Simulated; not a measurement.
# Ge3H2 (hydrogen-terminated (110) film, 3 layers): band gap by G0W0 on PBEsol

Aim: the quasiparticle gap of Ge3H2 (hydrogen-terminated (110) film, 3 layers), starting from PBEsol.

Main program and level: unnamed code; PBEsol, then G0W0 on it, plane waves, PAW.

Most raw output is cut from this account.

### 1. The structure

The cell holds 10 atoms: 6 Ge and 4 H. Its edges and angles: a = 4.001 Å, b = 5.658 Å, c = 36.100 Å, α = 90.0°, β = 90.0°, γ = 90.0°. It derives from Ge. Vacuum lies along c.

The structure was relaxed with PBEsol (ions only). The runs that relaxed it are not among those shown. The Coulomb interaction is cut off across the vacuum.

The logs state that the PAW files were generated under PBE.

### 2. Bands along the symmetry lines

Levels along a band path and on the mesh show where this functional puts the band edges.

This step: DFT, PBEsol, plane waves, PAW; PAW set soft_1.

Input file input.yaml:

```yaml
crystal:
  lattice:
    - [4.000810168, 0.0, 0.0]
    - [0.0, 5.658, 0.0]
    - [0.0, 0.0, 36.1]
  atoms:
    - { symbol: Ge, position: [0.0, 0.0028933732, 0.4454476019] }
    - { symbol: Ge, position: [0.0, 0.7498390327, 0.5] }
    - { symbol: Ge, position: [0.5, 0.5001609673, 0.5] }
    - { symbol: Ge, position: [0.5, 0.2471066268, 0.4454476019] }
    - { symbol: Ge, position: [0.0, 0.0028933732, 0.5545523981] }
    - { symbol: Ge, position: [0.5, 0.2471066268, 0.5545523981] }
    - { symbol: H, position: [0.0, 0.8434685722, 0.4104954559] }
    - { symbol: H, position: [0.5, 0.4065314278, 0.4104954559] }
    - { symbol: H, position: [0.0, 0.8434685722, 0.5895045441] }
    - { symbol: H, position: [0.5, 0.4065314278, 0.5895045441] }
  periodic: [true, true, false]
kpoints:
  mp_grid: { grid: [6, 4, 1] }
  band_path:
    path: [[0, 0, 0], [0.5, 0, 0], [0.5, 0.5, 0], [0, 0.5, 0], [0, 0, 0]]
    npoints: 10
hamiltonian:
  xc: pbesol
  pseudopotentials: { kind: paw, paw: { folder: soft_1 }, xc_functional: pbe }
scf:
  occupations: { method: fermi_dirac, width: 0.02 }
  n_extra_bands: 7
output:
  eigenvalues: true
  write_density: true
  write_potential: true
  elf: true
  volumetric_format: npy
```

The run is started by

```bash
dft run input.yaml --threads 3 --pin off --max-ram 92160MiB --backend cuda --events-out ev --progress --plain --runs-dir out --devices 1 --max-vram 13GiB
```

Elapsed: 20 s, on 1 × NVIDIA H100 80GB HBM3 (shared by 6 runs) with 3 threads of AMD EPYC 7R13 (Zen 3), shared host; peak memory 1.2 GiB.

Numbers from this step:

```
filled bands                    : 44
gap                             : 1.141 eV
valence top at                  : Γ
conduction bottom at            : Y
least direct gap                : 1.460 eV
cell height                     : 36.1 Å
thickness between outer atoms   : 6.462 Å
ionisation potential (top face) : 4.503 eV
electron affinity (top face)    : 3.361 eV
```

Over mesh and path the gap is 1.141 eV, from k = Γ to k = (0.000, 0.500, 0.000). The least direct gap found is 1.460 eV, at k = Γ. The program's warnings for this run: xc potential rough in thin density.

Electronic bands along the path, in eV, zero at the top of the highest nominally filled band:

```csv
point,band 41,band 42,band 43,band 44,band 45,band 46,band 47,band 48
Γ,-1.40,-1.14,-1.09,0.00,1.46,1.85,2.28,2.55
halfway,-2.77,-2.32,-1.67,-1.53,1.96,2.42,2.98,3.01
X,-3.09,-3.09,-2.11,-2.11,1.85,1.85,2.36,2.36
halfway,-2.32,-2.32,-2.26,-2.26,1.99,1.99,2.80,2.80
S,-2.33,-2.33,-1.90,-1.90,2.17,2.17,3.86,3.86
halfway,-2.49,-1.78,-1.74,-1.39,2.28,2.61,3.34,3.86
Y,-1.44,-1.34,-1.18,-1.07,1.14,1.59,1.90,3.12
halfway,-1.52,-1.21,-1.10,-0.51,1.44,1.61,1.83,2.92
Γ,-1.40,-1.14,-1.09,0.00,1.46,1.85,2.28,2.55
```

ELF in the cb plane at fractional x = 0.000, with atoms of Ge and H within 0.2 Å of it. It is the smooth field of the valence electrons, not physical close to the nuclei.

Ten even steps from '0' (0.00 × 1e-1) to '9' (9.98 × 1e-1), each cell a mean:
```
02589997311367545752114799974100000000000000
14899999633576434775337999997300000000000000
15899999744674212576458999998410000000000000
02799999733553241455348999996200000000000000
00257887311344222443114788741000000000000000
00001221000234434431000122100000000000000000
00000000000023444310000000000000000000000000
00000000000001232100000000000000000000000000
00000000000000010000000000000000000000000000
00000000000000000000000000000000000000000000
00000001222100000012222100000000000000000000
00000013444320000124444210000000000000000000
00000123444432000234444320000000000000000000
00001233322343112343223332100000000000000000
00135664233245434542323566531000000000000000
```
Columns run along c (16.0 Å, from fractional 0.35 to 0.79 of the cell), rows up along b (5.7 Å). Atoms in or near the plane, at fractional coordinates: Ge at (0.45, 0.00), Ge at (0.50, 0.75), Ge at (0.55, 0.00), H at (0.41, 0.84), H at (0.59, 0.84).

Electrostatic potential energy in the cb plane at fractional x = 0.000, with atoms of Ge and H within 0.2 Å of it. With pseudopotentials it is smooth inside the atoms' cores, unlike the true potential.

Values in eV, 8 rows by 16 columns, each cell a mean:
```
  0  -2 -17 -25 -16 -14 -13 -25 -19  -4   0   0   0   0   0   0
  0  -2 -16  -8 -13 -24 -16  -8 -14  -6   0   0   0   0   0   0
  0   0  -1  -1  -9 -25 -14  -1  -1  -1   0   0   0   0   0   0
  0   0   0  -1  -3  -8  -4  -1   0   0   0   0   0   0   0   0
  0   0   0  -1  -1  -1  -1  -1   0   0   0   0   0   0   0   0
  0   0  -1  -2  -1  -1  -1  -2  -1   0   0   0   0   0   0   0
  0   0  -4 -15  -6  -1  -4 -15  -6  -1   0   0   0   0   0   0
  0   0 -10 -24 -16  -2 -12 -24 -15  -1   0   0   0   0   0   0
```
Columns run along c (16.0 Å, from fractional 0.35 to 0.79 of the cell; values clipped at the 3rd and 97th percentile), rows up along b (5.7 Å). Atoms in or near the plane, at fractional coordinates: Ge at (0.45, 0.00), Ge at (0.50, 0.75), Ge at (0.55, 0.00), H at (0.41, 0.84), H at (0.59, 0.84).

### 3. The quasiparticle correction

G0W0 replaces the xc potential by a self-energy built once from the orbitals of the start. Levels are corrected in the window of bands that the input names, at points of the mesh.

This step: G0W0 on PBEsol, plane waves, PAW; PAW set soft_1.

input.yaml, the sections that differ from step 2:

```yaml
kpoints:
  mp_grid: { grid: [4, 4, 1] }
scf:
  occupations: { method: fixed }
  convergence: { dr2_threshold: 1.0e-10 }
gw:
  n_empty_bands: 1205
  ecut_chi: 75.0
  qp_bands: [v3, c3]
  qp_kpoints: band_edges
  screening: { model: contour_deformation }
# crystal, hamiltonian: as in step 2
# output: removed
```

The job ended after 97 s (1 × NVIDIA H100 80GB HBM3 (shared by 6 runs) with 3 threads; peak memory 6.7 GiB).

Numbers from this step:

```yaml
bands_summed: 1249
plane_waves_in_the_screening_matrix: 1165
q_points_in_the_mesh: 16
g0w0_gap_over_the_corrected_points: 2.207 eV
k_of_the_valence_top: 0, 0, 0
k_of_the_conduction_bottom: 0, -0.5, 0
starting_gap_on_the_mesh: 1.134 eV
z_at_the_valence_top: 0.7460
z_at_the_conduction_bottom: 0.7546
least_direct_g0w0_gap_over_the_corrected_points: 2.349 eV
```

Over 5 of 9 irreducible mesh points the G0W0 gap is 2.207 eV, from k = Γ to k = (0.000, -0.500, 0.000). The PBEsol gap of this run on the mesh is 1.134 eV. The two states that bound the G0W0 gap lie that far apart at the start, so the correction of the gap is 2.207 − 1.134 = +1.073 eV. The start of this run differs from the step before in mesh (6×4×1 and 4×4×1).

Labels follow the order of the start: v1 is the top filled band, c1 the lowest empty one; levels that stay degenerate share a row, the window can cut a multiplet, doubted levels are not marked in this list, bands outside the window were not corrected, and the list may be a part of the corrected levels. Levels before and after the correction, in eV, zero at the valence-band top of each column:

```csv
,conduction bottom,valence top
Kohn-Sham,1.13,0.00
G0W0,2.21,0.00
```

```csv
,level,occupation,energy (eV)
Kohn-Sham,Γ v3,2,-1.143
Kohn-Sham,Γ v2,2,-1.093
Kohn-Sham,Γ v1,2,0.000
Kohn-Sham,Γ c1,0,1.453
Kohn-Sham,Γ c2,0,1.842
Kohn-Sham,Γ c3,0,2.275
Kohn-Sham,(0 -0.5 0) v3,2,-1.343
Kohn-Sham,(0 -0.5 0) v2,2,-1.181
Kohn-Sham,(0 -0.5 0) v1,2,-1.069
Kohn-Sham,(0 -0.5 0) c1,0,1.134
Kohn-Sham,(0 -0.5 0) c2,0,1.582
Kohn-Sham,(0 -0.5 0) c3,0,1.889
G0W0,Γ v3,2,-1.232
G0W0,Γ v2,2,-1.162
G0W0,Γ v1,2,0.000
G0W0,Γ c1,0,2.349
G0W0,Γ c2,0,3.091
G0W0,Γ c3,0,3.336
G0W0,(0 -0.5 0) v3,2,-1.381
G0W0,(0 -0.5 0) v2,2,-1.243
G0W0,(0 -0.5 0) v1,2,-1.151
G0W0,(0 -0.5 0) c1,0,2.207
G0W0,(0 -0.5 0) c2,0,2.556
G0W0,(0 -0.5 0) c3,0,2.839
```

The parts of the quasiparticle energy for the two states that bound the G0W0 gap, in eV on the run's own scale (QP = start + Σx + Σc − Vxc, with Σc at the quasiparticle energy):

```csv
edge,k,band,start,Σx,Σc,Vxc,Z,QP
valence top,Γ,44,−4.485,−15.567,0.825,−14.270,0.746,−4.958
conduction bottom,"(0.000, -0.500, 0.000)",45,−3.352,−9.127,−3.337,−13.065,0.755,−2.751
```

### 4. Spin-orbit coupling in PBEsol

This run has two-component orbitals with spin-orbit coupling.

This step: DFT, PBEsol with spin-orbit coupling, plane waves, PAW; PAW set soft_1.

input.yaml, as its differences from that of step 3:

```diff
@@ -18,14 +18,16 @@
 kpoints:
-  mp_grid: { grid: [4, 4, 1] }
+  mp_grid: { grid: [6, 4, 1] }
+  band_path:
+    path: [[0.0, 0.0, 0.0], [0.5, 0.0, 0.0], [0.5, 0.5, 0.0], [0.0, 0.5, 0.0]]
+    npoints: 1
 hamiltonian:
   xc: pbesol
-  pseudopotentials: { kind: paw, paw: { folder: soft_1 }, xc_functional: pbe }
+  pseudopotentials: { kind: paw_fr, paw: { folder: soft_1 }, xc_functional: pbe }
 scf:
-  occupations: { method: fixed }
-  convergence: { dr2_threshold: 1.0e-10 }
-gw:
-  n_empty_bands: 1205
-  ecut_chi: 75.0
-  qp_bands: [v3, c3]
-  qp_kpoints: band_edges
-  screening: { model: contour_deformation }
+  occupations: { method: fermi_dirac, width: 0.02 }
+  n_extra_bands: 14
+magnetization:
+  noncollinear: true
+  spin_orbit: true
+output:
+  eigenvalues: true
```

Run time: 14 s. Hardware: 1 × NVIDIA H100 80GB HBM3 (shared by 6 runs) with 3 threads; peak memory 1.3 GiB.

Numbers from this step:

- gap: 1.135 eV
- valence top at: Γ
- conduction bottom at: Y
- least direct gap: 1.454 eV
- cell height: 36.1 Å
- thickness between outer atoms: 6.462 Å
- ionisation potential (top face): 4.495 eV
- electron affinity (top face): 3.360 eV

Over mesh and listed points the gap is 1.135 eV, from k = Γ to k = (0.000, 0.500, 0.000). The least direct gap found is 1.454 eV, at k = Γ. PBEsol+SOC against PBEsol: 1.135 − 1.141 = −0.006 eV, with the same mesh, set of files (read in its fully relativistic form for the spin-orbit run) and cutoff, and both edges at the same k points. The spin-orbit run sees mesh and listed points alone, so its gap is an upper bound: the coupling can move an edge off these points, and the change over the zone, its sign included where it is small, is not known.

### 5. Side by side

Each gap is the least one over the points named; times are wall times on shared hosts, not benchmarks. A G0W0 time includes the run's own self-consistent start. Runs with listed points see these and the mesh alone, so an edge that moves elsewhere is missed. Rows marked * are further runs, not shown as steps, whose inputs differ from the G0W0 step on the same start in the columns given; solver thresholds can differ too. Symmetry makes (0.000, 0.500, 0.000) and (0.000, -0.500, 0.000) one point.

```csv
level,mesh,"files, cutoff","bands summed, screening",points,gap (eV),valence top,conduction bottom,least direct gap (eV),time
PBEsol,6×4×1,"soft_1 PAW, 420 eV",-,mesh and path,1.141,Γ,"(0.000, 0.500, 0.000)",1.460,20 s
PBEsol+SOC,6×4×1,"soft_1 PAW, 420 eV",-,mesh and listed points,1.135,Γ,"(0.000, 0.500, 0.000)",1.454,14 s
G0W0@PBEsol*,4×4×1,"soft_1 PAW, 420 eV","531, 41 eV",5 of 9 irreducible mesh points,2.088,Γ,"(0.000, -0.500, 0.000)",2.167,37 s
G0W0@PBEsol,4×4×1,"soft_1 PAW, 420 eV","1249, 75 eV",5 of 9 irreducible mesh points,2.207,Γ,"(0.000, -0.500, 0.000)",2.349,97 s
```

### 6. Summary of results

| Property | Result |
| --- | --- |
| PBEsol gap over mesh and path | 1.141 eV, from k = Γ to k = (0.000, 0.500, 0.000) |
| G0W0@PBEsol gap over 5 of 9 irreducible mesh points | 2.207 eV, from k = Γ to k = (0.000, -0.500, 0.000) |
| PBEsol+SOC gap over mesh and listed points | 1.135 eV |
| GW settings | 4×4×1 mesh, 1205 empty bands, screening to 75 eV, PAW set soft_1 files |
| known limits | finite bands, screening cutoff and k mesh; no spin-orbit coupling in G0W0 |

In words: Over 5 of 9 irreducible mesh points the G0W0 gap is 2.207 eV, from k = Γ to k = (0.000, -0.500, 0.000). The PBEsol gap of this run on the mesh is 1.134 eV. The two states that bound the G0W0 gap lie that far apart at the start, so the correction of the gap is 2.207 − 1.134 = +1.073 eV. The valence state moves by −4.958 − (−4.485) = −0.473 eV and the conduction state by −2.751 − (−3.352) = +0.601 eV, on the run's own scale; with 531 bands the edge states move by −0.122 and +0.832 eV, so the split between the edges depends on the bands and cutoff. Both edges that PBEsol shows over mesh and path lie at k points where levels were corrected. Levels at other points were not corrected, so a lower G0W0 gap elsewhere in the zone is not ruled out. From 531 bands and 41 eV to 1249 bands and 75 eV the gap moves by 2.207 − 2.088 = +0.119 eV; bands and screening cutoff rise together, so their parts are not told apart. Two runs can't test a law of convergence, so the limit is not known. PBEsol+SOC against PBEsol: 1.135 − 1.141 = −0.006 eV, with the same mesh, set of files (read in its fully relativistic form for the spin-orbit run) and cutoff, and both edges at the same k points. The spin-orbit run sees mesh and listed points alone, so its gap is an upper bound: the coupling can move an edge off these points, and the change over the zone, its sign included where it is small, is not known. What spin-orbit coupling does to the G0W0 levels was not computed, so no sum with the G0W0 gap is formed. The G0W0 runs are scalar-relativistic. No pair of G0W0 runs that differ in the mesh alone is shown (4×4×1 is a supercell whose nearest images lie 16 Å apart), so the error from the mesh is not known here. G0W0 is shown with one set of atomic data (soft_1 PAW), so the error from the files is not known here.

[Paths, hosts, dates, memory and timing lines, banners, echoed tables and standing remarks are left out of the program output.]

[Logs are printed without paths, hosts, clocks, repeated set-up lines and the standing remarks that a program may print on its own settings, such as how far it seeks lower states.]

[Runs of the session that timed out or met a known fault of the program may be left out.]

[Cells called generated may have been cut or substituted from an entry of the Crystallography Open Database or the Materials Project.]

[Hosts, paths, dates, database ids (printed as entryN), source tags and the programs' standing remarks are cut or masked in the printed files.]
